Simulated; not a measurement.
## Is YNiAu in the AlB2 type a stable metal?

The plan: relax YNiAu in the AlB2 type, check its phonons, and, if the lattice is stable, compute its Eliashberg function and ρ(T).

Program: an electronic-structure code. Level of theory: DFT PBE, scalar-relativistic, plane waves, PAW; PAW set soft_1. Results are calculated unless marked as measured.

This is a report of a sequence of runs, with most program output left out.

The structure was built from a prototype and need not be the compound's stable phase.

### Step 1. The starting structure

The structure is hexagonal, space group P-6m2 (No. 187). Conventional cell: a = 4.062 Å, b = 4.062 Å, c = 4.265 Å, α = 90.00°, β = 90.00°, γ = 120.00°. Nearest to Y lie 6 Au at 3.17 Å and 6 Ni at 3.17 Å. Nearest to Au lie 3 Ni at 2.35 Å and 6 Y at 3.17 Å. Nearest to Ni lie 3 Au at 2.35 Å and 6 Y at 3.17 Å. Farther neighbours are not listed.

### Step 2. Relaxation

Lattice constant and positions set the bands and the force constants, so the cell is relaxed first.

Input file input.yaml:

```yaml
crystal:
  lattice:
    - [4.06238, 0.0, 0.0]
    - [-2.03119, 3.51812, 0.0]
    - [0.0, 0.0, 4.26549]
  atoms:
    - { symbol: "Y", position: [0.0, 0.0, 0.0] }
    - { symbol: Au, position: [0.33333333, 0.66666667, 0.5] }
    - { symbol: Ni, position: [0.66666667, 0.33333333, 0.5] }
kpoints:
  mp_grid: { grid: [9, 9, 8] }
hamiltonian:
  xc: pbe
  pseudopotentials: { kind: paw, paw: { folder: soft_1 } }
scf:
  occupations: { method: gaussian, width: 0.1 }
output:
  forces: true
  stress: true
  eigenvalues: true
relax:
  adjacent_minimum: "off"
  f_tol: 0.005
  max_steps: 80
  cell: { stress_tol: 0.05 }
```

The run is started by

```sh
$ dft run input.yaml --threads 4 --pin off --max-ram 12288MiB --backend cpu --events-out ev --progress --plain --runs-dir out
```

Elapsed: 22 s, on 4 threads of Arm Neoverse V2, shared host; peak memory 0.49 GiB.

This run has no spin polarisation, although Ni can carry a moment.

Step by step:

```csv
step,energy less that of the first step (eV),largest force component (eV/Å),pressure (GPa),volume (Å³)
1,0.0000,0.0000,5.19,60.96
2,-0.3083,0.0000,1.30,61.58
3,-0.4455,0.0000,1.34,60.40
4,-0.5200,0.0000,0.39,59.72
5,-0.5210,0.0000,-0.03,59.83
6*,-0.5217,0.0000,0.01,59.83
7,-0.5218,0.0000,0.02,59.81
8*,-0.5218,0.0000,0.02,59.81
```

Relaxation steps marked * repeat the geometry before them on a plane-wave basis chosen anew for their cell, so energy and pressure can jump there.

The run keeps the 12 symmetry operations that it works with, so distortions that break them were not tested.

```csv
cell as run,before,after,change
a (Å),4.062,4.364,+7.4 %
b (Å),4.062,4.364,+7.4 %
c (Å),4.265,3.626,-15.0 %
volume (Å³/atom),20.32,19.94,-1.9 %
```

Final coordinates:

```
Y Au Ni
1.0
     4.36424    0.00000    0.00000
    -2.18212    3.77955    0.00000
     0.00000    0.00000    3.62603
Y Au Ni
1 1 1
Direct
  0.00000 0.00000 0.00000
  0.33333 0.66667 0.50000
  0.66667 0.33333 0.50000
```

This step gave:

```yaml
pressure: 0.01537 GPa
volume_per_atom: 19.94 Å³/atom
metallic_on_mesh: yes
gap_on_the_k_mesh: 0 eV
```

The largest force is now zero by symmetry and the largest stress component 0.017 GPa.

### Step 3. Tight relaxation

No force is left; the cell is relaxed once more with another smearing and tight thresholds.

input.yaml, the sections that differ from step 2:

```yaml
crystal:
  lattice:
    - [4.3642433968, 0.0, 0.0]
    - [-2.1821216984, 3.7795456499, 0.0]
    - [0.0, 0.0, 3.626028992]
  atoms:
    - { symbol: "Y", position: [0.0, 0.0, 0.0] }
    - { symbol: Au, position: [0.3333333333, 0.6666666667, 0.5] }
    - { symbol: Ni, position: [0.6666666667, 0.3333333333, 0.5] }
scf:
  occupations: { method: methfessel_paxton, width: 0.2 }
relax:
  adjacent_minimum: "off"
  f_tol: 0.001
  max_steps: 60
  cell: { stress_tol: 0.01 }
# kpoints, hamiltonian, output: as in step 2
```

The job ended after 11 s (4 threads; peak memory 0.49 GiB; 41 s of CPU time).

Little changed from the start: no atom moved by 0.005 Å and no cell edge by 0.1 %.

This step gave:

```
pressure : -0.001931 GPa
```

The largest force is now zero by symmetry and the largest stress component 0.0029 GPa, small enough for phonons.

### Step 4. Phonons by linear response: q 2×2×2, k 4×4×4

Before any scattering is computed, the phonons show whether the structure is a minimum.

Input file input.yaml:

```yaml
crystal:
  lattice:
    - [4.3640712979, 0.0, 0.0]
    - [-2.1820356489, 3.7793966079, 0.0]
    - [0.0, 0.0, 3.6274789633]
  atoms:
    - { symbol: "Y", position: [0.0, 0.0, 0.0] }
    - { symbol: Au, position: [0.3333333333, 0.6666666667, 0.5] }
    - { symbol: Ni, position: [0.6666666667, 0.3333333333, 0.5] }
kpoints:
  mp_grid: { grid: [4, 4, 4] }
hamiltonian:
  xc: pbe
  pseudopotentials: { kind: paw, paw: { folder: soft_1 } }
scf:
  occupations: { method: methfessel_paxton, width: 0.2 }
output:
  eigenvalues: true
phonons:
  method: dfpt
  qmesh: [2, 2, 2]
  temperatures: { t_max: 1000, t_step: 50 }
  qpath:
    path:
      - [[0.0, 0.0, 0.0], [0.5, 0.0, 0.0], [0.33333333, 0.33333333, 0.0], [0.0, 0.0, 0.0], [0.0, 0.0, 0.5], [0.5, 0.0, 0.5], [0.33333333, 0.33333333, 0.5], [0.0, 0.0, 0.5]]
      - [[0.5, 0.0, 0.5], [0.5, 0.0, 0.0]]
      - [[0.33333333, 0.33333333, 0.5], [0.33333333, 0.33333333, 0.0]]
    npoints: 10
```

Wall time 30 s (4 threads); peak memory 0.56 GiB.

This step gave:

```yaml
share_of_imaginary_modes_in_the_plain_interpolation_between_solved_wavevectors: 0.0028
highest_frequency_solved_or_plainly_interpolated: 212.8 cm⁻¹
```

Solved on the 2×2×2 mesh alone; all other wavevectors are interpolated. The phonon branches at the labelled points (cm⁻¹):

```csv
point,branch 1,branch 2,branch 3,branch 4,branch 5,branch 6,branch 7,branch 8,branch 9
Γ,0,0,0,93,118,118,125,201,201
halfway,27,32,72,86,109,115,124,193,204
M,35,57,71,92,101,122,125,180,205
halfway,40,59,73,84,105,119,128,179,205
K,43,62,75,79,105,116,134,177,204
halfway,32,37,77,84,111,112,123,190,204
Γ,0,0,0,93,118,118,125,201,201
halfway,38,38,59,72,110,110,145,201,201
A,36,61,61,76,97,97,166,201,201
halfway,27,50,58,74,102,105,163,193,205
L,-18,25,55,94,106,108,151,188,209
halfway,-12,22,43,101,104,112,152,183,211
H,-3,16,33,99,113,114,151,178,213
halfway,25,44,53,81,101,108,162,190,207
A,36,61,61,76,97,97,166,201,201
jump to L,-18,25,55,94,106,108,151,188,209
halfway,41,47,55,93,103,114,139,183,207
M,35,57,71,92,101,122,125,180,205
jump to H,-3,16,33,99,113,114,151,178,213
halfway,38,42,54,87,110,126,136,178,208
K,43,62,75,79,105,116,134,177,204
```

Lowest modes at the softest wavevector of the mesh. The modes at q = (0.500, 0.000, 0.500) (shares of kinetic energy by element, %) (negative means imaginary):

```csv
mode,frequency (cm⁻¹),Y %,Au %,Ni %
1,-17.6,34,54,13
2,25.2,1,14,85
3,55.1,0,76,24
4,94.0,7,86,7
5,106.2,100,0,0
6,108.2,65,32,2
```

Displacements in mode 1 (-17.6 cm⁻¹), the largest set to 1, in the home cell:
```
Y1  -1.00 -0.58  0.00
Au2  0.00  0.00 -0.98
Ni3  0.00  0.00 -0.87
```

Displacements in mode 6 (108.2 cm⁻¹), the largest set to 1, in the home cell:
```
Y1   1.00  0.58  0.00
Au2  0.00  0.00 -0.54
Ni3  0.00  0.00 -0.27
```

Among the solved wavevectors the lowest mode, translations apart, is -17.6 cm⁻¹, imaginary.

### Step 5. Lattice stability: q 3×3×2, k 6×6×6

An imaginary mode on so few k-points may come from the sampling, so the phonons are repeated with another q and k mesh.

Changes to input.yaml since step 4:

```diff
@@ -10,3 +10,3 @@
 kpoints:
-  mp_grid: { grid: [4, 4, 4] }
+  mp_grid: { grid: [6, 6, 6] }
 hamiltonian:
@@ -20,3 +20,3 @@
   method: dfpt
-  qmesh: [2, 2, 2]
+  qmesh: [3, 3, 2]
   temperatures: { t_max: 1000, t_step: 50 }
```

Elapsed: 2 min, on 4 threads; peak memory 0.73 GiB.

This step gave:

| Property | Result |
| --- | --- |
| share of imaginary modes in the plain interpolation between solved wavevectors | 0.0426 |
| highest frequency, solved or plainly interpolated | 210.4 cm⁻¹ |

Solved on the 3×3×2 mesh alone; all other wavevectors are interpolated. Phonon branches along the path, in cm⁻¹:

```csv
point,branch 1,branch 2,branch 3,branch 4,branch 5,branch 6,branch 7,branch 8,branch 9
Γ,0,0,0,79,114,114,122,194,194
halfway,-16,35,70,77,107,110,124,188,197
M,25,57,69,87,94,120,123,182,203
halfway,27,59,70,75,99,121,126,179,207
K,31,61,68,72,98,118,133,178,210
halfway,-17,40,76,76,107,110,123,186,200
Γ,0,0,0,79,114,114,122,194,194
halfway,35,35,50,55,103,103,133,192,192
A,-38,60,60,73,84,84,146,191,191
halfway,-36,44,54,68,95,99,153,189,197
L,-42,20,52,90,104,106,152,189,204
halfway,-35,12,37,97,105,112,157,183,205
H,-26,-14,24,94,115,116,160,179,206
halfway,-32,36,48,77,94,104,156,185,200
A,-38,60,60,73,84,84,146,191,191
jump to L,-42,20,52,90,104,106,152,189,204
halfway,32,42,50,90,99,112,140,184,204
M,25,57,69,87,94,120,123,182,203
jump to H,-26,-14,24,94,115,116,160,179,206
halfway,26,38,46,80,108,126,141,178,208
K,31,61,68,72,98,118,133,178,210
```

Lowest modes at the softest wavevector of the mesh. Modes at q = (0.000, 0.000, 0.500), with each element's share of the kinetic energy (negative means imaginary):

```csv
mode,frequency (cm⁻¹),Y %,Au %,Ni %
1,-37.8,0,20,80
2,60.1,0,77,23
3,60.1,0,77,23
4,73.3,0,80,20
5,83.6,100,0,0
6,83.6,100,0,0
```

Displacements in mode 1 (-37.8 cm⁻¹), the largest set to 1, in the home cell:
```
Y1   0.00  0.00  0.00
Au2  0.00  0.00 -0.27
Ni3  0.00  0.00  1.00
```

Displacements in mode 6 (83.6 cm⁻¹), the largest set to 1, in the home cell:
```
Y1  1.00 0.00 0.00
Au2 0.00 0.00 0.00
Ni3 0.00 0.00 0.00
```

The modes has structure finer than the step of the table below, so its rows give means over 5 cm⁻¹, whole bins alone (the curve runs from -50.7 to 227 cm⁻¹). Peaks (cm⁻¹: height): Au -12.3: 0.00603, 27.8: 0.0372, 45.3: 0.0434, 78.4: 0.0279, 108.1: 0.0224, 204.0: 0.0219; Ni -33.2: 0.0104, 47.0: 0.0271, 69.7: 0.0262, 183.1: 0.0685, 204.0: 0.0639; Y 102.8: 0.0901, 123.8: 0.0324, 151.7: 0.0294.

Phonopy on the run's constants, 15x15x15 mesh, Gaussian sigma 2.0 cm⁻¹. Modes against wavenumber; means over each step; values in 1/cm⁻¹/cell:

```csv
wavenumber (cm⁻¹),Au,Ni,Y
-45,8.9e-5,1.6e-4,7.7e-5
-40,0.00107,0.00260,7.8e-4
-35,0.00280,0.00879,0.00151
-30,0.00251,0.00826,0.00152
-25,0.00233,0.00935,0.00108
-20,0.00218,0.00541,9.5e-4
-15,0.00499,0.00414,0.00225
-10,0.00476,0.00221,0.00207
-5,0.00233,0.00100,9.7e-4
0,6.0e-4,2.3e-4,2.3e-4
5,0.00153,5.9e-4,5.9e-4
10,0.00675,0.00292,0.00268
15,0.00978,0.00466,0.00365
20,0.0154,0.0105,0.00489
25,0.0313,0.0172,0.00758
30,0.0313,0.0137,0.00734
35,0.0298,0.0120,0.00769
40,0.0352,0.0128,0.00804
45,0.0416,0.0220,0.00801
50,0.0337,0.0160,0.00475
55,0.0230,0.0144,0.00308
60,0.0127,0.0153,0.00159
65,0.0128,0.0179,0.00217
70,0.0189,0.0239,0.00388
75,0.0210,0.0158,0.00779
80,0.0267,0.00714,0.0140
85,0.0241,0.00375,0.0156
90,0.0141,0.00212,0.0179
95,0.00814,0.00206,0.0350
100,0.0142,0.00437,0.0747
105,0.0206,0.00489,0.0793
110,0.0205,0.00386,0.0572
115,0.0133,0.00200,0.0254
120,0.00901,0.00193,0.0212
125,0.00777,0.00292,0.0297
130,0.00553,0.00172,0.0221
135,0.00232,0.00122,0.0191
140,0.00131,0.00112,0.0170
145,0.00126,0.00157,0.0212
150,0.00132,0.00297,0.0266
155,0.00105,0.00285,0.0224
160,2.8e-4,6.3e-4,0.00693
165,1.0e-5,2.0e-5,3.0e-4
170,1.7e-6,3.9e-5,1.7e-6
175,3.9e-4,0.00738,2.0e-4
180,0.00551,0.0489,0.00171
185,0.0129,0.0648,0.00363
190,0.0117,0.0431,0.00178
195,0.0106,0.0333,2.7e-4
200,0.0157,0.0470,6.1e-4
205,0.0185,0.0535,7.0e-4
210,0.00441,0.0125,1.0e-4
215,1.4e-4,3.9e-4,4.0e-7
220,0,4.0e-7,0
```

No LO-TO term; unit eigenvectors of the mass-weighted matrix. Modes at Γ, with each element's share of the kinetic energy:

```csv
mode,frequency (cm⁻¹),symmetry,Y %,Au %,Ni %
1,0.0,unnamed,26,57,17
2,0.0,unnamed,26,57,17
3,0.0,unnamed,26,57,17
4,78.9,A2'',2,29,69
5,114.2,E',74,19,7
6,114.2,E',74,19,7
7,121.8,A2'',73,14,14
8,193.8,E',0,24,76
9,193.8,E',0,24,76
```

Displacements in mode 4 (78.9 cm⁻¹), the largest set to 1:
```
Y1   0.00  0.00  0.12
Au2  0.00  0.00 -0.35
Ni3  0.00  0.00  1.00
```

Displacements in mode 6 (114.2 cm⁻¹), the largest set to 1:
```
Y1   1.00  0.00  0.00
Au2 -0.34  0.00  0.00
Ni3 -0.37  0.00  0.00
```

Among the solved wavevectors the lowest mode, translations apart, is -37.8 cm⁻¹, imaginary.

### Step 6. What came out

| Item | Value |
| --- | --- |
| phonon run of the rows without a label of their own | PBE, q 3×3×2, k 6×6×6 |
| softest mode on the q mesh | -37.8 cm⁻¹ at q = (0, 0, 0.5) |
| highest frequency, solved or plainly interpolated | 210 cm⁻¹ |

In words: The lattice is dynamically unstable at this level: a mode at q = (0, 0, 0.5) is imaginary, 37.8i cm⁻¹, so no harmonic coupling constant or resistivity is defined for this structure. These meshes are coarse, and single modes of a metal can move by tens of cm⁻¹ with the k mesh. The coarser mesh found an imaginary mode at another wavevector, which this mesh lacks. Spin–orbit coupling, left out here, matters for Au. The phonon runs are not spin-polarised. The structure was built by hand as an ordered model, and its stability against other phases was not tested.

[Logs are printed without paths, hosts, clocks, repeated set-up lines and the standing remarks that a program may print on its own settings, such as how far it seeks lower states.]

[Hosts, paths, dates, database ids (printed as entryN), source tags and the programs' standing remarks are cut or masked in the printed files.]
